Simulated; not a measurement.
# 2H-MoOS bilayer (AA) in a perpendicular field, part 2 of 3

Aim: how the 2H-MoOS bilayer (AA) screens a field along its normal, and what the field does to its bands. A positive field points along +c.

Plane-wave DFT, PBE-D3(BJ), built-in PAW (the session's first sound run).

So far. Step 2 (Relaxation): The lattice constant a goes from 3.004 to 2.981 Å.

### Step 3. Atoms held, field 0, start network

A sawtooth potential applies the field, turning back in the middle of the vacuum. With the dipole correction the typed value is the field outside the slab. The induced dipole is small, so the SCF threshold is tight.

The cell differs from the one that the last finished run ended in (c 48.374 → 26.751 Å).

input.yaml

```yaml
crystal:
  lattice:
    - [2.9806977036, 0.0, 0.0]
    - [-1.4903488518, 2.5813599323, 0.0]
    - [0.0, 0.0, 26.7514608901]
  atoms:
    - { symbol: S, position: [0.3333333333, 0.6666666667, 0.3364302248] }
    - { symbol: Mo, position: [0.0, 0.0, 0.3973620507] }
    - { symbol: O, position: [0.3333333333, 0.6666666667, 0.4404593283] }
    - { symbol: S, position: [0.3333333333, 0.6666666667, 0.5595968156] }
    - { symbol: Mo, position: [0.0, 0.0, 0.6205449014] }
    - { symbol: O, position: [0.3333333333, 0.6666666667, 0.6635697752] }
kpoints:
  mp_grid: { grid: [18, 18, 1] }
  band_path:
    path: [[0, 0, 0], [0.5, 0, 0], [0.33333333, 0.33333333, 0], [0, 0, 0]]
    npoints: 16
hamiltonian:
  xc: pbe
  dispersion: d3bj
scf:
  occupations: { method: fermi_dirac, width: 0.02585 }
  convergence: { dr2_threshold: 1.0e-10 }
efield:
  axis: 3
  dipole_correction: true
  ramp_position: 0.97
  ramp_width: 0.06
  amplitude: 0
output:
  dos: { projected: true, e_range: [-6, 5] }
  bader: true
  write_potential: true
  write_density: true
  volumetric_format: npy
  elf: true
```

On the command line:

```
$ dft run input.yaml --threads 4 --pin off --max-ram 6144MiB --backend cpu --events-out ev --progress --plain --runs-dir out
```

Numbers of over 12 decimals in the logs are rounded to 6 here.

What it wrote:

```text
[...]
Crystal: 6 atoms, lattice volume = 205.833 Å³
Basis set: ecut = 420 eV, 3917 PW (Γ)
Bands: 32, of which v1, the nominal top of the filled ones, is band 26 counted from 1 (25 counted from 0)
Symmetry: 6 space group operations
[...]
k-points: 37 of 324 (time reversal used)
[...]
SCF iter   1: F=—  HF=-12855.578607 eV  |F-HF|=—  |Δ(HF+E_count)|=         —  Δρ=6.79e-3  dr2=1.93e-1  ethr=1.77e-3  p=-0.016 e·Å  D=-1.39e-2 V/Å  ΔV_dip=0.37 eV  dr2_dipole=6.94e-2  V_vac-E_F(+/−)=5.69/5.31 eV  ⟨swp⟩=11.3  Hψ=7358  notcnv=0
efield: sawtooth ramp at fractional position 0.9700 (set: `efield.ramp_position`, or a place that a band, a saddle search or an elastic batch's reference lends), width 0.0600; the density the first Hamiltonian is built on has a dipole p = -0.016 e·Å; the dipole correction subtracts the counter field D = -1.39e-2 V/Å, which shifts the + side's vacuum level by +0.37 eV against the − side's; the planar-averaged density in the ramp window peaks in size at 1.6e-5 e/Å³
[...]
SCF iter   2: F=—  HF=-12855.537627 eV  |F-HF|=—  |Δ(HF+E_count)|=   4.10e-2  Δρ=4.49e-3  dr2=8.81e-2  ethr=3.72e-4  p=-0.079 e·Å  D=-6.92e-2 V/Å  ΔV_dip=1.85 eV  dr2_dipole=1.56e-3  V_vac-E_F(+/−)=6.25/4.40 eV  ⟨swp⟩=2.8  Hψ=1872  notcnv=0  defer=42
[...]
SCF iter  17: F=-12855.515045 eV  HF=-12855.515045 eV  |F-HF|=6.18e-11  |Δ(HF+E_count)|=  3.46e-11  Δρ=1.08e-7  dr2=3.88e-11  ethr=1.00e-12  p=-0.127 e·Å  D=-1.12e-1 V/Å  ΔV_dip=2.98 eV  dr2_dipole=1.05e-12  V_vac-E_F(+/−)=6.70/3.71 eV  ⟨swp⟩=9.2  Hψ=4109  notcnv=0
SCF 1 converged in 17 iterations: F = -12855.515045 eV  dr2 = 3.88e-11
[...]
NSCF: frozen V_eff on 49 k-points
efield: sawtooth ramp at fractional position 0.9700 (kept from the solve that this one continues, or follows in the run), width 0.0600; the density the first Hamiltonian is built on has a dipole p = -0.127 e·Å; the dipole correction subtracts the counter field D = -1.12e-1 V/Å, which shifts the + side's vacuum level by +2.98 eV against the − side's; the planar-averaged density in the ramp window peaks in size at 2.5e-6 e/Å³
[...]
SCF converged after 17 iterations
Free energy (F): -12855.515045 eV
[...]
Internal energy: -12855.513734 eV  (E = F + TS)
E sigma→0 (E₀):  -12855.514390 eV
Entropy (-TS):   -0.001311 eV (-0.218 meV/atom)
Fermi energy:    2.093143 eV
Dipole field:    D = -0.111527 V/Å  (p = -0.126862 e·Å, saw-weighted, corrected)
Work function:   Φ+ = 6.6951 eV   Φ− = 3.7116 eV
Levels:          The Fermi level and band energies are counted from a zero that moves with the ramp; work functions are not
[...]
--- Band table (eV; the first three rows and the last of 37) ---
  k-point 0: bands = [... 22 lower, -0.0474, -0.0474, 0.8978, 2.1267, 2.9627, 2.9627, 3.6070, 3.6070, ... 2 higher]
  k-point 1: bands = [... 22 lower, -0.1221, -0.0970, 0.8464, 2.0658, 2.9443, 2.9891, 3.4843, 3.6281, ... 2 higher]
  k-point 2: bands = [... 22 lower, -0.2791, -0.2170, 0.6686, 1.8737, 2.8834, 3.0103, 3.2667, 3.7359, ... 2 higher]
  k-point 36: bands = [... 22 lower, -1.7098, -0.8951, -0.1324, 1.0875, 2.0636, 3.2794, 3.6813, 4.2469, ... 2 higher]
--- Bader charges: 6 sites ---
  site symbol  charge [e]  shift [e]
     0      S     -0.5704     0.0012
     1     Mo      1.5456     0.0006
     2      O     -0.9962     0.0006
     3      S     -0.5510     0.0012
     4     Mo      1.5535     0.0006
     5      O     -0.9815     0.0006
  estimated error of the sums over rays = 4.2e-4 e
```

Elapsed: 10 s, on 4 threads of AMD EPYC 9R45 (Zen 5), shared host; peak memory 0.67 GiB.

The column dr2 measures how far the density is from self-consistency, as an energy; F and HF (Harris–Foulkes) agree once it is small.

This step gave:

```yaml
energy_at_zero_smearing: -12855.5144 eV
work_function_upper_face: 6.695 eV
work_function_lower_face: 3.712 eV
dipole_along_the_normal: -0.1269 e·Å
step_between_the_vacuum_levels: 2.984 eV
```

Running mean over a fixed 2.5 Å (it still follows the layers) of the planar mean; the ramp of the sawtooth is left out. Table of electron's electrostatic potential energy less the Fermi level by z:

```csv
z (Å),electron's electrostatic potential energy less the Fermi level (eV)
4,3.71
5,3.71
6,3.68
7,3.00
8,-2.03
9,-7.81
10,-14.7
11,-13.7
12,-5.40
13,1.71
14,-0.981
15,-6.82
16,-13.6
17,-12.4
18,-3.70
19,4.20
20,6.62
21,6.69
22,6.70
23,6.70
```

The density of states has structure finer than the step of the table below, so its rows give means over 0.2 eV, whole bins alone (the curve runs from -6 to 1.8 eV). Peaks (eV: height): -5.56: 8.72, -4.95: 9.14, -4.10: 11.0, -3.66: 8.32, -2.83: 19.7, -2.25: 10.2, 0.89: 13.7.

Table of density of states by energy, zero at the Fermi level; means over each step:

energy (eV), density of states (states/eV a cell) and a bar:
```
     -5.8        4.2 ###############
     -5.6        5.4 ###################
     -5.4        2.9 ##########
     -5.2        3.5 ############
     -5.0        6.0 ######################
     -4.8        5.4 ###################
     -4.6        4.9 #################
     -4.4        2.9 ##########
     -4.2        5.7 #####################
     -4.0        6.4 #######################
     -3.8        3.8 #############
     -3.6        5.1 ##################
     -3.4        2.5 ########
     -3.2        1.4 ####
     -3.0        1.7 #####
     -2.8        6.6 ########################
     -2.6        4.0 ##############
     -2.4        8.2 ##############################
     -2.2        4.7 #################
     -2.0        0.6 #
     -1.8        0.4 
     -1.6        0.4 
     -1.4        1.3 ####
     -1.2        4.6 ################
     -1.0        2.1 #######
     -0.8        0.5 
     -0.6        0.4 
     -0.4        0.4 
     -0.2        0.4 
      0.0        0.5 #
      0.2        0.7 #
      0.4        4.3 ###############
      0.6        3.4 ############
      0.8        4.4 ################
      1.0        4.0 ##############
      1.2        3.8 #############
      1.4        3.0 ##########
      1.6        4.4 ###############
```

Projected DOS per atom over height of the atomic layer and energy from the Fermi level. Layers: S Mo O S Mo O from below.

Ten even steps from '_' (0.00 states/eV) to '@' (2.93 states/eV), each cell a mean:
```
..--..::**__
..**..__..__
::@@..______
--%%..______
__::________
____________
____________
________..__
______..%%--
____________
____________
__**::++--..
__--..**::::
______==..::
....__..__..
**--....__..
##::==..__::
..__..::..++
..__....==##
..__::::--==
....--..::::
..::**....::
```
Columns: height of the atomic layer (Å) from 9 to 17.8 (not evenly spaced); rows upwards: energy from the Fermi level (eV) from -5.96 to 1.78.

Electronic bands along the path, in eV, zero at the Fermi level:

```csv
point,band 23,band 24,band 25,band 26,band 27,band 28,band 29,band 30
Γ,-2.14,-2.14,-1.20,0.03,0.87,0.87,1.51,1.51
halfway,-2.67,-2.47,-2.27,-1.10,0.48,0.78,1.39,1.84
M,-2.84,-2.28,-2.07,-1.10,0.81,1.02,2.01,2.10
halfway,-3.29,-2.83,-2.22,-1.01,0.40,1.39,1.61,2.25
K,-3.80,-2.99,-2.23,-1.01,-0.03,1.19,1.59,2.15
halfway,-3.12,-2.50,-2.29,-1.17,0.33,0.98,1.27,1.67
Γ,-2.14,-2.14,-1.20,0.03,0.87,0.87,1.51,1.51
```

Valence density in the ca plane at fractional y = 0.667, with atoms of S and O within 0.2 Å of it. It is the smooth field of the valence electrons, not physical close to the nuclei.

Values in e/Å³, 5 rows by 16 columns, each cell a mean:
```
0.0 0.0 0.0 0.0 0.0 0.2 0.3 0.9 0.2 0.0 0.0 0.2 0.3 0.9 0.2 0.0
0.0 0.0 0.0 0.0 0.0 0.4 0.5 0.6 0.4 0.1 0.1 0.4 0.5 0.6 0.4 0.1
0.0 0.0 0.0 0.0 0.1 0.9 0.9 0.4 3.1 0.8 0.2 0.9 0.9 0.4 3.2 0.8
0.0 0.0 0.0 0.0 0.2 0.8 0.8 0.4 4.5 1.2 0.2 0.8 0.8 0.4 4.6 1.1
0.0 0.0 0.0 0.0 0.1 0.6 0.7 0.5 0.8 0.2 0.1 0.6 0.7 0.5 0.8 0.2
```
Columns run along c (16.0 Å, from fractional 0.12 to 0.72 of the cell), rows up along a (3.0 Å). Atoms in or near the plane, at fractional coordinates: S at (0.34, 0.33), O at (0.44, 0.33), S at (0.56, 0.33), O at (0.66, 0.33).

ELF in the ca plane at fractional y = 0.667, with atoms of S and O within 0.2 Å of it. It is the smooth field of the valence electrons, not physical close to the nuclei.

Values, 5 rows by 16 columns, each cell a mean:
```
0.00 0.00 0.00 0.00 0.05 0.22 0.22 0.37 0.11 0.04 0.04 0.22 0.21 0.37 0.11 0.04
0.00 0.00 0.00 0.02 0.30 0.63 0.51 0.24 0.36 0.24 0.20 0.63 0.50 0.24 0.37 0.27
0.00 0.00 0.00 0.16 0.78 0.72 0.63 0.27 0.71 0.61 0.45 0.71 0.63 0.27 0.72 0.71
0.00 0.00 0.00 0.21 0.83 0.62 0.53 0.31 0.63 0.65 0.47 0.61 0.54 0.31 0.63 0.76
0.00 0.00 0.00 0.06 0.51 0.79 0.65 0.21 0.56 0.40 0.31 0.79 0.64 0.20 0.57 0.46
```
Columns run along c (16.0 Å, from fractional 0.12 to 0.72 of the cell), rows up along a (3.0 Å). Atoms in or near the plane, at fractional coordinates: S at (0.34, 0.33), O at (0.44, 0.33), S at (0.56, 0.33), O at (0.66, 0.33).

Electrostatic potential energy in the ca plane at fractional y = 0.667, with atoms of S and O within 0.2 Å of it. With pseudopotentials it is smooth inside the atoms' cores, unlike the true potential.

Values in eV, 5 rows by 16 columns, each cell a mean:
```
  7   7   7   7   7   6   5   1 -14 -12   5   7   5   2 -14 -10
  7   7   7   7   7   6   2  -5  -8  -7   4   7   2  -5  -8  -6
  7   7   7   7   7   6 -12 -33  -4 -14 -17   7 -12 -32  -3 -14
  7   7   7   7   7   6 -15 -33  -5 -18 -24   7 -15 -32  -3 -19
  7   7   7   7   7   6  -2 -15  -6  -6   0   7  -1 -15  -5  -5
```
Columns run along c (16.0 Å, from fractional 0.07 to 0.67 of the cell; values clipped at the 3rd and 97th percentile), rows up along a (3.0 Å). Atoms in or near the plane, at fractional coordinates: S at (0.34, 0.33), O at (0.44, 0.33), S at (0.56, 0.33), O at (0.66, 0.33).

The work function of the upper face is 6.70 eV.

### Step 4. Atoms held, field 0.1 V/Å

input.yaml, as its differences from that of step 3:

```diff
@@ -26,8 +26,6 @@
   dipole_correction: true
-  ramp_position: 0.97
-  ramp_width: 0.06
-  amplitude: 0
+  ramp_position: 0.9387
+  ramp_width: 0.108
+  amplitude: 0.1
 output:
-  dos: { projected: true, e_range: [-6, 5] }
-  bader: true
   write_potential: true
@@ -35,2 +33 @@
   volumetric_format: npy
-  elf: true
```

What it wrote:

```text
[...]
Crystal: 6 atoms, lattice volume = 205.833 Å³
Basis set: ecut = 420 eV, 3917 PW (Γ)
Bands: 32, of which v1, the nominal top of the filled ones, is band 26 counted from 1 (25 counted from 0)
Symmetry: 6 space group operations
[...]
k-points: 37 of 324 (time reversal used)
[...]
k-point 0: bands = [... 22 lower, -0.0186, -0.0186, 0.9081, 2.1611, 2.9733, 2.9733, 3.6120, 3.6120, ... 2 higher]
  k-point 1: bands = [... 22 lower, -0.0936, -0.0683, 0.8569, 2.0999, 2.9547, 2.9995, 3.4886, 3.6333, ... 2 higher]
  k-point 2: bands = [... 22 lower, -0.2513, -0.1886, 0.6796, 1.9072, 2.8914, 3.0198, 3.2722, 3.7422, ... 2 higher]
  k-point 36: bands = [... 22 lower, -1.6748, -0.8628, -0.1232, 1.1166, 2.0743, 3.3084, 3.6851, 4.2564, ... 2 higher]
[key lines of the parts left out:]
SCF converged after 17 iterations
Free energy (F): -12855.504515 eV
Fermi energy:    2.116088 eV
Dipole field:    D = -0.073578 V/Å  (p = -0.083695 e·Å, saw-weighted, corrected)
```

Wall time 4.5 s (4 threads); peak memory 0.66 GiB.

The dipole is -0.0837 e·Å, 0.0432 e·Å from its value without field.

### Step 5. Single point, field -0.1 V/Å

input.yaml, as its differences from that of step 4:

```diff
@@ -28,3 +28,3 @@
   ramp_width: 0.108
-  amplitude: 0.1
+  amplitude: -0.1
 output:
```

What it wrote:

```text
[...]
Crystal: 6 atoms, lattice volume = 205.833 Å³
Basis set: ecut = 420 eV, 3917 PW (Γ)
Bands: 32, of which v1, the nominal top of the filled ones, is band 26 counted from 1 (25 counted from 0)
Symmetry: 6 space group operations
[...]
k-points: 37 of 324 (time reversal used)
[...]
k-point 0: bands = [... 22 lower, -0.0351, -0.0351, 0.9324, 2.1332, 2.9973, 2.9973, 3.6473, 3.6473, ... 2 higher]
  k-point 1: bands = [... 22 lower, -0.1096, -0.0847, 0.8808, 2.0727, 2.9790, 3.0239, 3.5253, 3.6681, ... 2 higher]
  k-point 2: bands = [... 22 lower, -0.2658, -0.2044, 0.7025, 1.8812, 2.9204, 3.0460, 3.3064, 3.7749, ... 2 higher]
  k-point 36: bands = [... 22 lower, -1.7040, -0.8862, -0.0963, 1.0994, 2.0982, 3.2913, 3.7228, 4.2826, ... 2 higher]
[key lines of the parts left out:]
SCF converged after 18 iterations
Free energy (F): -12855.529881 eV
Fermi energy:    2.112753 eV
Dipole field:    D = -0.149290 V/Å  (p = -0.169817 e·Å, saw-weighted, corrected)
```

Elapsed: 4.5 s, on 4 threads; peak memory 0.65 GiB.

The dipole is -0.170 e·Å, -0.0430 e·Å from its value without field.

### Step 6. Atoms held, field 0.2 V/Å

input.yaml, as its differences from that of step 5:

```diff
@@ -28,3 +28,3 @@
   ramp_width: 0.108
-  amplitude: -0.1
+  amplitude: 0.2
 output:
```

What it wrote:

```text
[...]
Crystal: 6 atoms, lattice volume = 205.833 Å³
Basis set: ecut = 420 eV, 3917 PW (Γ)
Bands: 32, of which v1, the nominal top of the filled ones, is band 26 counted from 1 (25 counted from 0)
Symmetry: 6 space group operations
[...]
k-points: 37 of 324 (time reversal used)
[...]
k-point 0: bands = [... 22 lower, -0.0136, -0.0136, 0.8973, 2.1717, 2.9632, 2.9632, 3.5963, 3.5963, ... 2 higher]
  k-point 1: bands = [... 22 lower, -0.0888, -0.0634, 0.8464, 2.1102, 2.9443, 2.9891, 3.4719, 3.6180, ... 2 higher]
  k-point 2: bands = [... 22 lower, -0.2470, -0.1840, 0.6696, 1.9169, 2.8784, 3.0085, 3.2567, 3.7279, ... 2 higher]
  k-point 36: bands = [... 22 lower, -1.6635, -0.8541, -0.1347, 1.1219, 2.0642, 3.3137, 3.6681, 4.2450, ... 2 higher]
[key lines of the parts left out:]
SCF converged after 18 iterations
Free energy (F): -12855.498311 eV
Fermi energy:    2.116018 eV
Dipole field:    D = -0.035491 V/Å  (p = -0.040371 e·Å, saw-weighted, corrected)
```

The job ended after 4.5 s (4 threads; peak memory 0.66 GiB; 17 s of CPU time).

The dipole is -0.0404 e·Å, 0.0865 e·Å from its value without field.

### Step 7. Atoms held, field -0.2 V/Å

input.yaml, as its differences from that of step 6:

```diff
@@ -28,3 +28,3 @@
   ramp_width: 0.108
-  amplitude: 0.2
+  amplitude: -0.2
 output:
```

What it wrote:

```text
[...]
Crystal: 6 atoms, lattice volume = 205.833 Å³
Basis set: ecut = 420 eV, 3917 PW (Γ)
Bands: 32, of which v1, the nominal top of the filled ones, is band 26 counted from 1 (25 counted from 0)
Symmetry: 6 space group operations
[...]
k-points: 37 of 324 (time reversal used)
[...]
k-point 0: bands = [... 22 lower, -0.0479, -0.0479, 0.9472, 2.1148, 3.0124, 3.0124, 3.6683, 3.6683, ... 2 higher]
  k-point 1: bands = [... 22 lower, -0.1220, -0.0973, 0.8953, 2.0546, 2.9943, 3.0393, 3.5468, 3.6888, ... 2 higher]
  k-point 2: bands = [... 22 lower, -0.2771, -0.2168, 0.7166, 1.8636, 2.9378, 3.0623, 3.3266, 3.7946, ... 2 higher]
  k-point 36: bands = [... 22 lower, -1.7232, -0.9020, -0.0795, 1.0862, 2.1135, 3.2781, 3.7449, 4.2988, ... 2 higher]
[key lines of the parts left out:]
SCF converged after 18 iterations
Free energy (F): -12855.548999 eV
Fermi energy:    2.110157 eV
Dipole field:    D = -0.186808 V/Å  (p = -0.212494 e·Å, saw-weighted, corrected)
```

The job ended after 4.5 s (4 threads; peak memory 0.66 GiB; 17 s of CPU time).

The dipole is -0.212 e·Å, -0.0856 e·Å from its value without field.

### Step 8. Single point, field 0.35 V/Å

input.yaml, as its differences from that of step 7:

```diff
@@ -26,6 +26,8 @@
   dipole_correction: true
-  ramp_position: 0.9387
-  ramp_width: 0.108
-  amplitude: -0.2
+  ramp_position: 0.9168
+  ramp_width: 0.1518
+  amplitude: 0.35
 output:
+  dos: { projected: true, e_range: [-6, 5] }
+  bader: true
   write_potential: true
@@ -33 +35,2 @@
   volumetric_format: npy
+  elf: true
```

What it wrote:

```text
[...]
Crystal: 6 atoms, lattice volume = 205.833 Å³
Basis set: ecut = 420 eV, 3917 PW (Γ)
Bands: 32, of which v1, the nominal top of the filled ones, is band 26 counted from 1 (25 counted from 0)
Symmetry: 6 space group operations
[...]
k-points: 37 of 324 (time reversal used)
[...]
k-point 36: bands = [... 22 lower, -1.6491, -0.8433, -0.1514, 1.1274, 2.0498, 3.3191, 3.6432, 4.2285, ... 2 higher]
--- Bader charges: 6 sites ---
  site symbol  charge [e]  shift [e]
     0      S     -0.5845     0.0012
     1     Mo      1.5446     0.0006
     2      O     -0.9949     0.0006
     3      S     -0.5528     0.0012
     4     Mo      1.5572     0.0006
     5      O     -0.9697     0.0006
  estimated error of the sums over rays = 4.3e-4 e
[key lines of the parts left out:]
SCF converged after 18 iterations
Free energy (F): -12855.497143 eV
Fermi energy:    2.113516 eV
Dipole field:    D = 0.021821 V/Å  (p = 0.024822 e·Å, saw-weighted, corrected)
```

It took 10 s on 4 threads; peak memory 0.66 GiB; 40 s of CPU time.

The dipole is 0.0248 e·Å, 0.152 e·Å from its value without field.

(Part 2 of 3 ends here.)

[Logs are printed without paths, hosts, clocks, repeated set-up lines and the standing remarks that a program may print on its own settings, such as how far it seeks lower states.]

[Hosts, paths, dates, database ids (printed as entryN), source tags and the programs' standing remarks are cut or masked in the printed files.]

[Maps of the electrostatic potential energy from the program leave out the sawtooth potential of an applied field or a dipole correction, so their vacuum need not be flat; planar profiles and work functions include it.]

[The density of states shown here was stored with 400 of the rows of the run's finer table, so its peaks can read low, often by over a quarter, or be missed, and its means over a window can be off by a tenth or more.]
